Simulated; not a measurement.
**The MXene W2C1 with S ends: bands and core levels**

Wanted: the XPS lines and the band structure of the MXene W2C1 with S ends. Spin–orbit coupling is left out of the bands throughout.

Program: an electronic-structure code. Level of theory: DFT, PBE, plane-wave PAW, default files, scalar-relativistic, in the first sound run; inputs show where later runs differ. Results are calculated unless marked as measured.

### Step 1. The structure

The cell holds 20 atoms: 8 S, 8 W and 4 C. Cell: a = 5.860 Å, b = 5.860 Å, c = 20.400 Å, α = 90.0°, β = 90.0°, γ = 120.0°. It derives from W2C1. How the cell was made: MXene sheet; termination: S; lattice typed at the start. Regions: L1, 4 atoms (4 S); L2, 4 atoms (4 W); L3, 4 atoms (4 C); in, 4 atoms (4 W); rest, 4 atoms (4 S). Vacuum lies along c.

### Step 2. Relaxing the atoms

The cut or typed positions aren't at rest, and spectra shift with geometry, so the relaxation comes first.

File input.yaml:

```yaml
crystal:
  lattice:
    - [5.86, 0.0, 0.0]
    - [-2.93, 5.0749088662, 0.0]
    - [0.0, 0.0, 20.4]
  atoms:
    - { symbol: S, position: [0.0, 0.0, 0.632352941] }
    - { symbol: S, position: [1.0, 0.5, 0.632352941] }
    - { symbol: S, position: [0.5, 0.0, 0.632352941] }
    - { symbol: S, position: [0.5, 0.5, 0.632352941] }
    - { symbol: W, position: [0.333333333, 0.666666667, 0.558823529] }
    - { symbol: W, position: [0.333333333, 0.166666667, 0.558823529] }
    - { symbol: W, position: [0.833333333, 0.666666667, 0.558823529] }
    - { symbol: W, position: [0.833333333, 0.166666667, 0.558823529] }
    - { symbol: C, position: [0.166666667, 0.333333333, 0.5] }
    - { symbol: C, position: [0.166666667, 0.833333333, 0.5] }
    - { symbol: C, position: [0.666666667, 0.333333333, 0.5] }
    - { symbol: C, position: [0.666666667, 0.833333333, 0.5] }
    - { symbol: W, position: [0.0, 0.0, 0.441176471] }
    - { symbol: W, position: [1.0, 0.5, 0.441176471] }
    - { symbol: W, position: [0.5, 0.0, 0.441176471] }
    - { symbol: W, position: [0.5, 0.5, 0.441176471] }
    - { symbol: S, position: [0.333333333, 0.666666667, 0.367647059] }
    - { symbol: S, position: [0.333333333, 0.166666667, 0.367647059] }
    - { symbol: S, position: [0.833333333, 0.666666667, 0.367647059] }
    - { symbol: S, position: [0.833333333, 0.166666667, 0.367647059] }
kpoints:
  mp_grid: { grid: [6, 6, 1] }
scf:
  occupations: { method: fermi_dirac, width: 0.05 }
  n_extra_bands: 16
hamiltonian:
  xc: pbe
  pseudopotentials: { kind: paw }
output:
  forces: true
  write_potential: true
  volumetric_format: []
relax:
  f_tol: 0.03
  max_steps: 45
  cell: { fix: [c, alpha, beta] }
```

Command:

```
dft run input.yaml --threads 4 --pin off --max-ram 14336MiB --backend cpu --events-out ev --progress --plain --runs-dir out
```

Numbers of over 12 decimals in the logs are rounded to 6 here.

Output:

```text
scf.n_extra_bands = 16 over 88 filled bands (N_el = 176.0): the run solves 104 bands
Engine: dft, aarch64-unknown-linux-gnu
Pseudopotentials: kind: paw
Pseudopotential: S, paw, valence charge 6, recommended cutoff 420 eV (normal), S.paw
Pseudopotential: W, paw, valence charge 14, recommended cutoff 420 eV (normal), W.paw
Pseudopotential: C, paw, valence charge 4, recommended cutoff 420 eV (normal), C.paw
Functional definition: PBE
  parameter kappa = 0.804
  parameter beta = 0.066725
  exchange = pbe_x(kappa = kappa, mu = beta*pi^2/3)
  correlation = pbe_c(beta = beta)
Crystal: 20 atoms, lattice volume = 606.675 Å³
Basis set: ecut = 420 eV, 11829 PW (Γ), exchange–correlation on 80×80×288 points (8 copies of the dense FFT grid, shifted against one another)
Bands: 104, of which v1, the nominal top of the filled ones, is band 88 counted from 1 (87 counted from 0)
Symmetry: 48 space group operations
Space group: P-3m1 (ITA 164), of the structure as read, at distance tolerance 8.5e-5 Å
k-points: 7 of 36
Non-local potential: S, projectors of the file, l = 0: 2, l = 1: 2, l = 2: 2
Non-local potential: W, projectors of the file, l = 0: 3, l = 1: 2, l = 2: 2, l = 3: 1
Non-local potential: C, projectors of the file, l = 0: 2, l = 1: 2, l = 2: 1
PAW form: soft (Blöchl's): semilocal exchange-correlation on the pseudo side does not see the compensation charge
PAW one-centre angular grid: S, 110 points (default); XC on 64 Gauss nodes
PAW one-centre angular grid: W, 590 points (default); XC on 64 Gauss nodes
PAW one-centre angular grid: C, 110 points (default); XC on 64 Gauss nodes
Initial density: superposition of atomic densities (neutral atoms: chi_scale 0, normalization atom), corrected by the library's trained network
Initial wavefunctions: pseudopotential atomic-orbital guess
Functional: x = pbe(κ = 0.804, μ = 0.219515), c = pbe(β = 0.066725)
SCF iter   1: F=—  HF=-91293.754252 eV  |F-HF|=—  |Δ(HF+E_count)|=         —  Δρ=7.95e-3  dr2=2.43e0  ethr=1.77e-3  ⟨swp⟩=9.0  Hψ=3847  notcnv=0  defer=7
preconditioner: auto → LDOS  [insulator: Δε(μ)=0.160 eV  Ē_g=8.862 eV  σ=0.050 eV  W_gap=0.63  n_scr=98 (ndim 8)  ℏωp=16.0 eV  f_vac=0.572  D(μ)=4.81/eV (n_scr^D=6)  ε∞_Penn≈4.2  β→1.0]
SCF iter   2: F=—  HF=-91294.214454 eV  |F-HF|=—  |Δ(HF+E_count)|=   4.60e-1  Δρ=1.18e-2  dr2=6.66e0  ethr=1.38e-3  ⟨swp⟩=5.3  Hψ=2141  notcnv=0  defer=29  recentre
SCF iter   3: F=—  HF=-91293.428137 eV  |F-HF|=—  |Δ(HF+E_count)|=   7.86e-1  Δρ=1.56e-3  dr2=6.71e-2  ethr=1.38e-3  ⟨swp⟩=4.0  Hψ=1341  notcnv=0  defer=29
SCF iter   4: F=—  HF=-91293.437266 eV  |F-HF|=—  |Δ(HF+E_count)|=   9.13e-3  Δρ=7.48e-4  dr2=5.33e-3  ethr=3.81e-5  ⟨swp⟩=2.6  Hψ=1355  notcnv=0  defer=29
SCF iter   5: F=—  HF=-91293.435653 eV  |F-HF|=—  |Δ(HF+E_count)|=   1.61e-3  Δρ=2.73e-4  dr2=7.94e-4  ethr=3.03e-6  ⟨swp⟩=3.1  Hψ=1554  notcnv=0  defer=29
SCF iter   6: F=—  HF=-91293.435520 eV  |F-HF|=—  |Δ(HF+E_count)|=   1.33e-4  Δρ=7.56e-5  dr2=3.80e-5  ethr=4.51e-7  ⟨swp⟩=3.1  Hψ=1525  notcnv=0  defer=29
SCF iter   7: F=—  HF=-91293.436260 eV  |F-HF|=—  |Δ(HF+E_count)|=   7.41e-4  Δρ=2.26e-5  dr2=1.05e-5  ethr=2.16e-8  ⟨swp⟩=2.6  Hψ=1419  notcnv=0  defer=29
SCF iter   8: F=—  HF=-91293.436260 eV  |F-HF|=—  |Δ(HF+E_count)|=   6.67e-7  Δρ=6.75e-6  dr2=3.88e-7  ethr=5.98e-9  ⟨swp⟩=3.3  Hψ=1407  notcnv=0  defer=29
SCF iter   9: F=-91293.436260 eV  HF=-91293.436260 eV  |F-HF|=1.16e-8  |Δ(HF+E_count)|=   1.01e-8  Δρ=1.38e-6  dr2=2.23e-8  ethr=5.68e-11  ⟨swp⟩=13.1  Hψ=7048  notcnv=0
SCF 1 converged in 9 iterations: F = -91293.436260 eV  dr2 = 2.23e-8
  greatest PAW one-centre occupation: 0.999 electrons in one spin orbital (limit 2), on the W atom at site 15 (counted from 0), in its partial waves of l = 0
relax step   1: F+E_penalty+E_count = -91293.43625963 eV  Δ(F+E_penalty+E_count) = +0.000e0 eV  max|allowed force component| = 5.385e0 eV/Å  Δτ_max = 0.0000 Å  P = +26.373 GPa  Ω = 606.675 Å³  fix = [c, alpha, beta]  reactions: c +27.711 GPa  (9 SCF iters, dr2 threshold 1.00e-7 eV, accepted)
Crystal: 20 atoms, lattice volume = 668.713 Å³
Basis set: ecut = 420 eV, 13095 PW (Γ), exchange–correlation on 80×80×288 points (8 copies of the dense FFT grid, shifted against one another)
Initial density: handed on by an earlier stage of this run
Initial wavefunctions: those handed on with the density
SCF iter   1: F=—  HF=-91303.038430 eV  |F-HF|=—  |Δ(HF+E_count)|=         —  Δρ=1.53e-2  dr2=5.61e0  ethr=3.10e-3  ⟨swp⟩=12.1  Hψ=3334  notcnv=0  defer=7
preconditioner: auto → LDOS  [insulator: Δε(μ)=0.137 eV  Ē_g=7.977 eV  σ=0.050 eV  W_gap=0.51  n_scr=110 (ndim 8)  ℏωp=15.2 eV  f_vac=0.560  D(μ)=7.48/eV (n_scr^D=38)  ε∞_Penn≈4.6  β→1.0]
SCF iter   2: F=—  HF=-91302.958634 eV  |F-HF|=—  |Δ(HF+E_count)|=   7.98e-2  Δρ=1.19e-2  dr2=5.26e0  ethr=3.10e-3  ⟨swp⟩=5.1  Hψ=1498  notcnv=0  defer=23
SCF iter   3: F=—  HF=-91302.317006 eV  |F-HF|=—  |Δ(HF+E_count)|=   6.42e-1  Δρ=2.03e-3  dr2=1.03e-1  ethr=2.99e-3  ⟨swp⟩=2.7  Hψ=1091  notcnv=0  defer=23
SCF iter   4: F=—  HF=-91302.306707 eV  |F-HF|=—  |Δ(HF+E_count)|=   1.03e-2  Δρ=4.72e-4  dr2=3.18e-3  ethr=5.83e-5  ⟨swp⟩=2.9  Hψ=1364  notcnv=0  defer=22
SCF iter   5: F=—  HF=-91302.306944 eV  |F-HF|=—  |Δ(HF+E_count)|=   2.38e-4  Δρ=1.10e-4  dr2=1.38e-4  ethr=1.81e-6  ⟨swp⟩=3.0  Hψ=1426  notcnv=0  defer=22
SCF iter   6: F=—  HF=-91302.307748 eV  |F-HF|=—  |Δ(HF+E_count)|=   8.04e-4  Δρ=2.81e-5  dr2=8.11e-6  ethr=7.81e-8  ⟨swp⟩=2.9  Hψ=1478  notcnv=0  defer=22
SCF iter   7: F=-91302.307751 eV  HF=-91302.307751 eV  |F-HF|=6.87e-8  |Δ(HF+E_count)|=   3.29e-6  Δρ=6.10e-6  dr2=4.56e-7  ethr=1.14e-9  ⟨swp⟩=14.4  Hψ=7397  notcnv=0
SCF 2 converged in 7 iterations: F = -91302.307751 eV  dr2 = 4.56e-7
  Residual-converged pass: ⟨swp⟩=1.0  Hψ=756  notcnv=0  max |occ|·‖R‖ = 7.0e-9 eV (tolerance 1.0e-8 eV)  dr2=4.56e-7  dr2_onsite=3.63e-9  max |Δocc| = 1.9e-10
  greatest PAW one-centre occupation: 1.000 electrons in one spin orbital (limit 2), on the W atom at site 15 (counted from 0), in its partial waves of l = 0
relax step   2: F+E_penalty+E_count = -91302.30775137 eV  Δ(F+E_penalty+E_count) = -8.871e0 eV  max|allowed force component| = 1.102e0 eV/Å  Δτ_max = 0.1411 Å  P = +5.294 GPa  Ω = 668.713 Å³  energy of the carried Pulay correction = -2.238e-2 eV  fix = [c, alpha, beta]  reactions: c +4.823 GPa  (7 SCF iters, dr2 threshold 2.00e-6 eV, accepted)
Crystal: 20 atoms, lattice volume = 704.126 Å³
Basis set: ecut = 420 eV, 13749 PW (Γ), exchange–correlation on 80×80×288 points (8 copies of the dense FFT grid, shifted against one another)
[...]
relax step   7: F+E_penalty+E_count = -91304.61704674 eV  Δ(F+E_penalty+E_count) = -1.416e-2 eV  max|allowed force component| = 1.001e-2 eV/Å  Δτ_max = 0.0187 Å  P = -0.024 GPa  Ω = 753.368 Å³  energy of the carried Pulay correction = -4.964e-2 eV  fix = [c, alpha, beta]  reactions: c -0.088 GPa  (5 SCF iters, dr2 threshold 2.00e-6 eV, accepted)
relax step   8: F+E_penalty+E_count = -91304.74704754 eV  Δ(F+E_penalty+E_count) = -1.300e-1 eV  max|allowed force component| = 1.218e-2 eV/Å  Δτ_max = 0.0000 Å  P = +0.147 GPa  Ω = 753.368 Å³  fix = [c, alpha, beta]  reactions: c -0.039 GPa  stress off target by 2.40e-1 GPa on what of the cell is left free  SCF on the basis re-selected at this cell (its energy is not comparable with the rows above)  (7 SCF iters)
relax step   9: F+E_penalty+E_count = -91304.74788045 eV  Δ(F+E_penalty+E_count) = -8.329e-4 eV  max|allowed force component| = 5.403e-2 eV/Å  Δτ_max = 0.0107 Å  P = -0.021 GPa  Ω = 758.319 Å³  energy of the carried Pulay correction = -1.407e-3 eV  fix = [c, alpha, beta]  reactions: c +0.043 GPa  (5 SCF iters, dr2 threshold 1.44e-7 eV, accepted)
relax step  10: F+E_penalty+E_count = -91304.74894580 eV  Δ(F+E_penalty+E_count) = -1.065e-3 eV  max|allowed force component| = 3.746e-3 eV/Å  Δτ_max = 0.0027 Å  P = +0.001 GPa  Ω = 757.114 Å³  energy of the carried Pulay correction = -1.060e-3 eV  fix = [c, alpha, beta]  reactions: c +0.010 GPa  (4 SCF iters, dr2 threshold 1.82e-7 eV, accepted)
iter 1 solved again at ethr=1.47e-7 eV; its pass at ethr=3.10e-3 eV (dr2=2.59e-4 eV) is discarded
SCF iter   1: F=—  HF=-91304.749241 eV  |F-HF|=—  |Δ(HF+E_count)|=         —  Δρ=2.09e-5  dr2=3.75e-7  ethr=1.47e-7  ⟨swp⟩=5.3  Hψ=6158  notcnv=0
preconditioner: auto → LDOS  [insulator: Δε(μ)=0.126 eV  Ē_g=7.496 eV  σ=0.050 eV  W_gap=0.54  n_scr=120 (ndim 8)  ℏωp=14.3 eV  f_vac=0.579  D(μ)=8.65/eV (n_scr^D=38)  ε∞_Penn≈4.6  β→1.0]
SCF iter   2: F=—  HF=-91304.750026 eV  |F-HF|=—  |Δ(HF+E_count)|=   7.84e-4  Δρ=3.89e-6  dr2=1.75e-7  ethr=2.13e-10  ⟨swp⟩=3.9  Hψ=2104  notcnv=0
SCF iter   3: F=—  HF=-91304.750020 eV  |F-HF|=—  |Δ(HF+E_count)|=   5.47e-6  Δρ=1.12e-6  dr2=9.73e-9  ethr=9.95e-11  ⟨swp⟩=2.4  Hψ=1126  notcnv=0
SCF iter   4: F=—  HF=-91304.750025 eV  |F-HF|=—  |Δ(HF+E_count)|=   5.09e-6  Δρ=2.30e-7  dr2=5.01e-10  ethr=5.53e-12  ⟨swp⟩=3.0  Hψ=1284  notcnv=0
SCF iter   5: F=-91304.750026 eV  HF=-91304.750026 eV  |F-HF|=1.58e-8  |Δ(HF+E_count)|=   3.77e-7  Δρ=4.09e-8  dr2=1.30e-11  ethr=1.00e-12  ⟨swp⟩=12.9  Hψ=5334  notcnv=0
SCF 11 converged in 5 iterations: F = -91304.750026 eV  dr2 = 1.30e-11
relax step  11: F+E_penalty+E_count = -91304.75002555 eV  Δ(F+E_penalty+E_count) = -1.080e-3 eV  max|allowed force component| = 3.735e-3 eV/Å  Δτ_max = 0.0000 Å  P = +0.001 GPa  Ω = 757.114 Å³  fix = [c, alpha, beta]  reactions: c +0.009 GPa  stress off target by 3.27e-3 GPa on what of the cell is left free  SCF on the basis re-selected at this cell (its energy is not comparable with the rows above)  (5 SCF iters)
basis re-selected at this cell: Δ(F+E_penalty+E_count) = -1.080e-3 eV, ΔP = -0.000 GPa vs the last step (what re-selecting the basis moved, of the pressure what is left beyond the Pulay correction that the steps carried, after the strain that the cell walked since its last selection, with what the two solves' SCF thresholds leave and, on support functions, any second-order correction that the steps lacked; it is no m [...]
SCF converged after 5 iterations
Free energy (F): -91304.750026 eV
Harris-Foulkes:  -91304.750026 eV  (|F-HF|=1.58e-8)
Internal energy: -91304.679932 eV  (E = F + TS)
E sigma→0 (E₀):  -91304.714979 eV
Entropy (-TS):   -0.070094 eV (-3.505 meV/atom)
Fermi energy:    2.675623 eV
--- Per-component energies (eV) ---
  E_band       = -3319.430309
  E_kinetic    = 4820.094589
  E_local      = -136979.899391  (includes V_loc(G=0)·N_el)
  E_nonlocal   = 335.215594
  E_hartree    = 66211.037475
  E_xc         = -3107.717010
  E_vxc        = -2852.243356  (∫ρ·V_xc dr)
  E_paw        = -73697.201738  (= ΣΔE_a)
  E_vpaw       = -1064.673380  (= ΣTr[D̂ρ^β])
  E_aug_tail   = -0.000474  (compensation charges beyond the density's cutoff)
  E_ewald      = 51113.791023
  E_smearing   = -0.070094  (= −TS)
  E_closure    = 0.000000  (closes the sum)
  Σ components = -91304.750026   (vs F -91304.750026, Δ=0.00e0)
--- Forces (eV/Å), atoms counted from 1 ---
  atom   1  S     -0.00000000    -0.00000000     0.00045336
  atom   2  S     -0.00000000    -0.00000000     0.00045336
  atom   3  S      0.00000000    -0.00000000     0.00045336
  atom   4  S      0.00000000    -0.00000000     0.00045336
  atom   5  W      0.00000000    -0.00000000     0.00373479
  atom   6  W     -0.00000000    -0.00000000     0.00373479
  atom   7  W      0.00000000    -0.00000000     0.00373479
  atom   8  W     -0.00000000    -0.00000000     0.00373479
  atom   9  C     -0.00000000    -0.00000000     0.00000000
  atom  10  C      0.00000000    -0.00000000     0.00000000
  atom  11  C      0.00000000     0.00000000     0.00000000
  atom  12  C     -0.00000000    -0.00000000     0.00000000
  atom  13  W     -0.00000000     0.00000000    -0.00373479
  atom  14  W     -0.00000000    -0.00000000    -0.00373479
  atom  15  W     -0.00000000    -0.00000000    -0.00373479
  atom  16  W      0.00000000     0.00000000    -0.00373479
  atom  17  S      0.00000000     0.00000000    -0.00045336
  atom  18  S      0.00000000     0.00000000    -0.00045336
  atom  19  S      0.00000000     0.00000000    -0.00045336
  atom  20  S      0.00000000     0.00000000    -0.00045336
  max |Σ_I F_I| component: 1.73e-17 eV/Å
--- Stress (GPa, compression-positive) ---
       -0.003272       0.000000      -0.000000
        0.000000      -0.003272      -0.000000
       -0.000000      -0.000000       0.008696
  P = ⅓ Tr σ = 0.0007 GPa (0.007 kbar)
--- Band table (eV; the first three rows and the last of 7) ---
  k-point 0: bands = [... 84 lower, 1.9809, 1.9809, 2.9193, 2.9193, 2.9193, 3.4187, 3.4187, 3.4520, ... 12 higher]
  k-point 1: bands = [... 84 lower, 2.0322, 2.2966, 2.7369, 2.7752, 2.7752, 3.3401, 3.3401, 3.3463, ... 12 higher]
  k-point 2: bands = [... 84 lower, 2.0087, 2.2347, 2.2347, 2.3395, 2.5897, 3.0909, 3.2690, 3.2690, ... 12 higher]
  k-point 6: bands = [... 84 lower, 1.1283, 1.1283, 1.9163, 1.9163, 2.1971, 3.3823, 3.3823, 3.3823, ... 12 higher]
--- Relaxed structure (9 steps of the walk, 9 accepted, 2 SCFs on fresh bases) ---
  F+E_penalty+E_count = -91304.75002555 eV   max|allowed force component| = 3.735e-3 eV/Å   (the final SCF, on the basis selected at the relaxed cell)
  cell:  # Å, volume = 757.1141 Å³
    - [6.546366, 0.0, 0]
    - [-3.273183, 5.669319, 0]
    - [0, 0, 20.4]
  atoms:
    - { symbol: S, position: [2.868076146603662e-17, 8.326672679518789e-18, 0.631372] }
    - { symbol: S, position: [1.000000, 0.500000, 0.631372] }
    - { symbol: S, position: [0.500000, 8.326672679518789e-18, 0.631372] }
    - { symbol: S, position: [0.500000, 0.500000, 0.631372] }
    - { symbol: W, position: [0.333333, 0.666667, 0.552162] }
    - { symbol: W, position: [0.333333, 0.166667, 0.552162] }
    - { symbol: W, position: [0.833333, 0.666667, 0.552162] }
    - { symbol: W, position: [0.833333, 0.166667, 0.552162] }
    - { symbol: C, position: [0.166667, 0.333333, 0.500000] }
    - { symbol: C, position: [0.166667, 0.833333, 0.500000] }
    - { symbol: C, position: [0.666667, 0.333333, 0.500000] }
    - { symbol: C, position: [0.666667, 0.833333, 0.500000] }
    - { symbol: W, position: [2.868076146603662e-17, 8.326672679518792e-18, 0.447838] }
    - { symbol: W, position: [1.000000, 0.500000, 0.447838] }
    - { symbol: W, position: [0.500000, 8.326672679518794e-18, 0.447838] }
    - { symbol: W, position: [0.500000, 0.500000, 0.447838] }
    - { symbol: S, position: [0.333333, 0.666667, 0.368628] }
    - { symbol: S, position: [0.333333, 0.166667, 0.368628] }
    - { symbol: S, position: [0.833333, 0.666667, 0.368628] }
    - { symbol: S, position: [0.833333, 0.166667, 0.368628] }
```

Elapsed: 87 s, on 4 threads of Arm Neoverse V1, shared host; peak memory 2.1 GiB.

The steps of the relaxation:

```
step  energy less that of the first step (eV)  largest force component (eV/Å)  pressure (GPa)  volume (Å³)
   1                                   0.0000                          5.3847           26.37       606.67
   2                                  -8.8715                          1.1022            5.29       668.71
   3                                  -9.7362                          1.6562            1.31       704.13
   4                                 -10.9467                          0.8901           -2.37       770.80
   5                                 -11.1331                          0.2020           -1.28       760.87
   6                                 -11.1666                          0.2097            0.23       755.75
   7                                 -11.1808                          0.0100           -0.02       753.37
  8*                                 -11.3108                          0.0122            0.15       753.37
   9                                 -11.3116                          0.0540           -0.02       758.32
  10                                 -11.3127                          0.0037            0.00       757.11
 11*                                 -11.3138                          0.0037            0.00       757.11
```

Relaxation steps marked * repeat the geometry before them on a plane-wave basis chosen anew for their cell, so energy and pressure can jump there.

Forces are held to the 48 operations that the run works with; a distortion that breaks them can't arise in this run.

```
cell as run  before  after   change
      a (Å)   5.860  6.546  +11.7 %
      b (Å)   5.860  6.546  +11.7 %
```

The atoms that moved most (Å, along periodic axes as changes of fractional coordinates times the final cell, across vacuum about the mean position):

```
atom     dx     dy      dz  length
  W5  0.000  0.000  -0.136   0.136
  W6  0.000  0.000  -0.136   0.136
  W7  0.000  0.000  -0.136   0.136
  W8  0.000  0.000  -0.136   0.136
 W16  0.000  0.000   0.136   0.136
 W15  0.000  0.000   0.136   0.136
 W13  0.000  0.000   0.136   0.136
 W14  0.000  0.000   0.136   0.136
```

Numbers from this step:

| Item | Value |
| --- | --- |
| free energy | -91304.7500 eV |
| energy at zero smearing | -91304.7150 eV |
| smearing term TS | 0.07009 eV |
| Fermi energy | 2.676 eV |
| symmetry operations | 48 |
| pressure | 7.17e-4 GPa |
| work function, upper face | 5.084 eV |
| work function, lower face | 5.084 eV |

The relaxation ends with a largest force component of 0.0037 eV/Å.

(Continued in part 2 of 4.)

[Logs are printed without paths, hosts, clocks, repeated set-up lines and the standing remarks that a program may print on its own settings, such as how far it seeks lower states.]

[Hosts, paths, dates, database ids (printed as entryN), source tags and the programs' standing remarks are cut or masked in the printed files.]

[Maps of the electrostatic potential energy from the program leave out the sawtooth potential of an applied field or a dipole correction, so their vacuum need not be flat; work functions include it.]
